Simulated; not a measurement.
# A BP sheet with a substitutional Al in every 18 sites: bands and core levels, part 6 of 6

Aim: core-level components, unfolded bands and work function of a BP sheet with a substitutional Al in every 18 sites.

DFT, PBE, plane-wave PAW, default files, scalar-relativistic.

So far, work function, upper face (eV): step 6 (before relaxation) 4.67.

### 7. Other settings: kpoints.mp_grid.grid = [8, 8, 1]

This step: DFT, PBE, plane-wave PAW, default files, scalar-relativistic; changed: kpoints.mp_grid.grid = [8, 8, 1].

Some settings are changed to see whether the read-outs move.

Input file input.yaml:

```yaml
crystal:
  lattice:
    - [9.63, 0.0, 0.0]
    - [-4.815, 8.3398246384, 0.0]
    - [0.0, 0.0, 14.6284496723]
  atoms:
    - { symbol: Al, position: [0.5564012748, 0.7794189893, 0.4819887555], spin: 0.3 }
    - { symbol: B, position: [0.7771943972, 0.2213608386, 0.4832257179] }
    - { symbol: P, position: [0.8916686521, 0.1122716159, 0.4977315392] }
    - { symbol: P, position: [0.5527255171, 0.4408262231, 0.4900913672] }
    - { symbol: B, position: [0.1128677869, 0.557093516, 0.4745609083] }
    - { symbol: P, position: [0.8926452304, 0.781262196, 0.5016242821] }
    - { symbol: B, position: [0.1106480183, 0.8885076512, 0.4830222687] }
    - { symbol: P, position: [0.2214535676, 0.78136069, 0.4642238579] }
    - { symbol: B, position: [0.7923969725, 0.8973286014, 0.5107964942], spin: 0.3 }
    - { symbol: B, position: [0.7772414218, 0.5570976591, 0.4903235174] }
    - { symbol: B, position: [0.4378280267, 0.8976119073, 0.4559701112], spin: 0.3 }
    - { symbol: B, position: [0.4362320443, 0.5392641803, 0.4804225309], spin: 0.3 }
    - { symbol: P, position: [0.2220220717, 0.1111818479, 0.4828575793] }
    - { symbol: B, position: [0.4447792897, 0.2222164066, 0.4796004326] }
    - { symbol: P, position: [0.220911474, 0.440610818, 0.4728974433] }
    - { symbol: P, position: [0.5535849471, 0.1122630267, 0.4694498234] }
    - { symbol: P, position: [0.8893575158, 0.4455986492, 0.4828674671] }
    - { symbol: B, position: [0.1103031311, 0.2222332693, 0.4858078758] }
magnetization:
  spin_polarized: true
kpoints:
  mp_grid: { grid: [8, 8, 1] }
scf:
  occupations: { method: fermi_dirac, width: 0.03 }
  n_extra_bands: 20
hamiltonian:
  xc: pbe
  pseudopotentials: { kind: paw }
output:
  forces: true
  write_potential: true
  volumetric_format: []
  dos:
    projected:
      site_lists:
        centre: [0, 11, 10, 8]
        next_shell: [14, 7, 2, 5, 15, 3]
        far: [1, 9, 4, 6, 13, 16, 12, 17]
    de: 0.05
    e_range: [-30, 12]
    method: { smearing: { sigma: 0.15, scheme: gaussian } }
efield:
  axis: 3
  dipole_correction: true
```

On the command line:

```sh
> dft run input.yaml --threads 4 --pin off --max-ram 12288MiB --backend cpu --events-out ev --progress --plain --runs-dir out
```

Numbers of over 12 decimals in the logs are rounded to 6 here.

Log:

```text
[...]
Crystal: 18 atoms, lattice volume = 1174.848 Å³
Basis set: ecut = 420 eV, 22927 PW (Γ), exchange–correlation on 144×144×200 points (8 copies of the dense FFT grid, shifted against one another)
Bands: 55, of which v1, the nominal top of the filled ones, is band 35 counted from 1 (34 counted from 0)
Symmetry: 1 space group operations
k-points: 34 of 64 (time reversal used)
[...]
Starting moments: Σ|m| = 1.2 μB on 4 of 18 sites
[...]
SCF iter   1: F=—  HF=-7993.146755 eV  |F-HF|=—  |Δ(HF+E_count)|=         —  Δρ=2.22e-2 (↑2.07e-2 ↓2.22e-2)  dr2=2.95e1  dr2_m=3.92e-2  M=0.186 μB ∫|m|=0.391 μB  β_m=0.30  ethr=3.10e-3  p=0.000 e·Å  D=6.51e-9 V/Å  ΔV_dip=-0.00 eV  dr2_dipole=1.98e-6  V_vac-E_F(+/−)=7.26/7.26 eV  ⟨swp⟩=9.5  Hψ=23547  notcnv=0  defer=204
[...]
SCF iter  18: F=-7983.430181 eV  HF=-7983.430181 eV  |F-HF|=5.28e-11  |Δ(HF+E_count)|=  5.11e-10  Δρ=4.08e-8 (↑4.08e-8 ↓3.85e-8)  dr2=6.85e-12  dr2_m=1.58e-11  M=-0.000 μB ∫|m|=0.000 μB  ethr=1.00e-12  p=-0.002 e·Å  D=-2.33e-4 V/Å  ΔV_dip=0.00 eV  dr2_dipole=4.88e-15  V_vac-E_F(+/−)=4.82/4.82 eV  ⟨swp⟩=7.5  Hψ=17459  notcnv=0
SCF 1 converged in 18 iterations: F = -7983.430181 eV  dr2 = 6.85e-12
[...]
SCF converged after 18 iterations
Magnetization: -0.0000 μB (35.0000 up, 35.0000 down)
Absolute magnetization: 0.0000 μB (∫|ρ↑−ρ↓|, with the PAW one-centre terms)
[...]
Per-site moments (μB) at R_I (Å): [(4.494124762103473e-8, 0.826229), (4.754473260473266e-7, 0.771421), (-8.130529245735479e-8, 0.744346), (1.0319350296478423e-8, 0.742567), (3.258291250038746e-7, 0.770548), (-6.881016823584978e-8, 0.746877), (1.3768912556694405e-7, 0.758354), (-5.191302146755163e-8, 0.746718), (-1.0098203389607713e-7, 0.744346), (3.454668673726769e-7, 0.770591), (-1.355731901358938e-7, 0.743659), (-2.06662144227521e-7, 0.742567), (-2.1029420719375312e-7, 0.766039), (1.0710769647692008e-7, 0.754736), (1.1820592973089028e-8, 0.742993), (-6.630373306307385e-8, 0.743659), (-4.684979912489943e-7, 0.770548), (1.1685784924828917e-7, 0.755307)]
Free energy (F): -7983.430181 eV
[...]
Internal energy: -7983.429970 eV  (E = F + TS)
E sigma→0 (E₀):  -7983.430075 eV
Entropy (-TS):   -0.000210 eV (-0.012 meV/atom)
Fermi energy:    -2.364671 eV
Dipole field:    D = -0.000233 V/Å  (p = -0.001513 e·Å, saw-weighted, corrected)
Work function:   Φ+ = 4.8214 eV   Φ− = 4.8180 eV
[...]
--- Forces (eV/Å), atoms counted from 1 ---
  atom   1  Al     0.00083429    -0.00191489     0.00597966
  atom   2  B      0.00316425     0.00373511    -0.00064909
  atom   3  P     -0.00047516     0.00046943    -0.00898147
  atom   4  P      0.00203786     0.00138289    -0.00161276
  atom   5  B      0.00014205     0.00162550    -0.00058979
  atom   6  P      0.00239281    -0.00468015    -0.00412532
  atom   7  B      0.00203409     0.00136243     0.00341036
  atom   8  P     -0.00199896    -0.00650442     0.00281074
  atom   9  B      0.00145409     0.00277987    -0.00273173
  atom  10  B      0.00145797     0.00085663    -0.00218116
  atom  11  B     -0.00249023     0.00145602    -0.00535679
  atom  12  B      0.00315655     0.00334395    -0.00343354
  atom  13  P      0.00039023    -0.00119249    -0.00054422
  atom  14  B     -0.00159052    -0.00251263     0.00045201
  atom  15  P     -0.00423887    -0.00216477     0.00650919
  atom  16  P     -0.00374627     0.00307905     0.01028688
  atom  17  P     -0.00205767    -0.00136786    -0.00019890
  atom  18  B     -0.00046650     0.00024543     0.00095667
  max |Σ_I F_I| component: 9.00e-7 eV/Å
--- Band table (eV; the first three rows and the last of 68) ---
  k-point 0 ↑: bands = [... 31 lower, -3.8013, -2.8002, -2.7109, -2.4930, -1.5435, -1.4805, -1.2365, 0.5252, ... 16 higher]
  k-point 1 ↑: bands = [... 31 lower, -3.7407, -2.8521, -2.8306, -2.6117, -1.6969, -1.4119, -1.0153, 0.3445, ... 16 higher]
  k-point 2 ↑: bands = [... 31 lower, -3.6064, -3.1751, -2.9141, -2.8956, -1.9609, -1.1308, -0.7272, -0.1640, ... 16 higher]
  k-point 33 ↓: bands = [... 31 lower, -3.6930, -3.6753, -3.4818, -2.8965, -2.1575, -0.8497, -0.5387, -0.3852, ... 16 higher]
```

It took 6 min on 4 threads of Arm Neoverse V2, shared host; peak memory 4.2 GiB; 24 min of CPU time.

Numbers from this step:

- free energy: -7983.4302 eV
- energy at zero smearing: -7983.4301 eV
- Fermi energy: -2.365 eV
- zero of energy: valence-band maximum
- share of occupied states in no projected shell: 0.0113 of the occupied states in the window

Side by side:

```
              quantity  this run  base run  difference
gap on the k-mesh (eV)   0.32731   0.32731      2.0e-6
```

The ionisation potential, upper vacuum level less the lowest empty level (Kohn–Sham affinity) and gap on the k-mesh move by 0.00 eV at most against the base run, so this change doesn't matter for them.

### 8. Outcome

| Item | Value |
| --- | --- |
| ionisation potential | 4.95 eV |
| electron affinity (Kohn–Sham) | 4.62 eV |
| P core shifts among the listed atoms, from the last listed one | -0.21 to +0.00 eV |
| B core shifts among the listed atoms, from the last listed one | -1.14 to +0.00 eV |

The valence top of a BP sheet with a substitutional Al in every 18 sites lies 4.95 eV below the vacuum and the lowest empty level 4.62 eV. Core shifts: P -0.21 to +0.00 eV; B -1.14 to +0.00 eV. Among the sites run, the most bound P 2p level is that of P13 (far), bonded to 3 B; the least bound, 0.21 eV shallower, that of P8 (next shell), bonded to 3 B. Among the sites run, the most bound B 1s level is that of B18 (far), bonded to 3 P; the least bound, 1.14 eV shallower, that of B12 (centre), bonded to 2 P and 1 Al. These are excitation energies with the electron kept in the cell, so its attraction to the hole, which differs by site, enters the order. At 21.2 eV the valence spectrum has its highest listed peaks within 10.8 eV at 1.1 eV (B 2p), 3.5 eV (B 2p) and 7.7 eV (mixed, B 2s leading). At 1486.7 eV the valence spectrum has its highest listed peaks within 13 eV at 1.1 eV (P 3p), 3.6 eV (P 3p), 5.1 eV (P 3p), 7.7 eV (mixed, P 3p leading) and 11.0 eV (P 3s). The shell named is the one with most of the intensity, cross sections included, not always the one with most states there. In the main run, from 1486.7 eV towards hard X-rays the P 3s share grows by 29 points, as its cross section falls more slowly with photon energy than those of the shells it gains on. The affinity uses the Kohn–Sham gap, which is too small, so the true affinity is lower and the true ionisation potential usually higher.

[Logs are printed without paths, hosts, clocks, repeated set-up lines and the standing remarks that a program may print on its own settings, such as how far it seeks lower states.]

[Hosts, paths, dates, database ids (printed as entryN), source tags and the programs' standing remarks are cut or masked in the printed files.]

[Maps of the electrostatic potential energy from the program leave out the sawtooth potential of an applied field or a dipole correction, so their vacuum need not be flat; work functions include it.]
